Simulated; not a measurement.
# 1T-SbSBr under In2Se2, AC: dipole of the cell against applied field, fitted and tested on a withheld row

System: 1T-SbSBr under In2Se2, AC, 1 Br, 1 Sb, 1 S, 2 Se and 2 In in the cell. Cell as run: a = 3.995, b = 3.995, c = 29.524 Å, angles 90.0, 90.0, 120.0°, 7 atoms. From the study “Stack of 1T-SbSBr under In2Se2, shifted by two thirds of the diagonal in a perpendicular field”.

Method: plane-wave DFT, PBE-D3(BJ), built-in PAW; response to a field along the normal, atoms held. The program's warnings: xc potential rough in thin density. Semilocal functionals give gaps that are too small, and excitons are not included. The field series itself is without spin-orbit coupling.

Results; the value marked ? is withheld:

```csv
applied field (V/Å),dipole of the cell (e·Å)
-0.25,-0.2272
-0.03,-0.0182
0,0.0104
0.03,0.0389
0.15,?
0.25,0.2482
```

**Question.** What dipole of the cell should the row at applied field = 0.15 V/Å hold? Fit a suitable law to the other rows.

**Law.** In a weak field the induced dipole is proportional to the field, so the points should lie on a straight line whose intercept is the permanent dipole. In symbols, p = c0 + c1 F, with dipole of the cell in e·Å.

**Fit.** Least squares on 5 rows: the means are 0 for F and 0.01042 for the value; the sums about the means are Sxx = 0.1268 and Sxy = 0.120563. So c1 = Sxy/Sxx = 0.950812 and c0 = 0.01042 − c1 × 0 = 0.01042.

```csv
applied field (V/Å),computed,fit,computed − fit
-0.25,-0.2272,-0.22728,0.00008
-0.03,-0.0182,-0.01810,-0.00010
0,0.0104,0.01042,-0.00002
0.03,0.0389,0.03894,-0.00004
0.25,0.2482,0.24812,0.00008
```

The slope, 0.951 e Å²/V, is the response of the cell; times 14.40 eV Å it is a polarisability volume α of 13.7 Å³. Over the cell's area of 13.82 Å², 4πα/A = 12.4 Å, which in a slab model is d (1 − 1/ε).

**Prediction.** At applied field = 0.15 V/Å the law predicts 0.15304 e·Å. The computed value is 0.1530 e·Å, within one unit of its last digit of the prediction. The row lies between fitted rows, so this is an interpolation. The miss is of the size of the rounding of the printed values.

Wall times in the study that this comes from, which may hold more runs than are used here (PBE-D3(BJ), In2SbSe2SBr, 7 atoms, k-mesh 12×12×1, cutoff 420 eV), all on 4 threads of Arm Neoverse N1, shared host:

| run | runs | wall time |
| --- | --- | --- |
| SCF, bands and DOS | 2 | 65 to 68 s each |
| SCF and bands | 4 | 49 to 51 s each |

[Logs are printed without paths, hosts, clocks, repeated set-up lines and the standing remarks that a program may print on its own settings, such as how far it seeks lower states.]

[Hosts, paths, dates, database ids (printed as entryN), source tags and the programs' standing remarks are cut or masked in the printed files.]

[Maps of the electrostatic potential energy from the program leave out the sawtooth potential of an applied field or a dipole correction, so their vacuum need not be flat; planar profiles and work functions include it.]
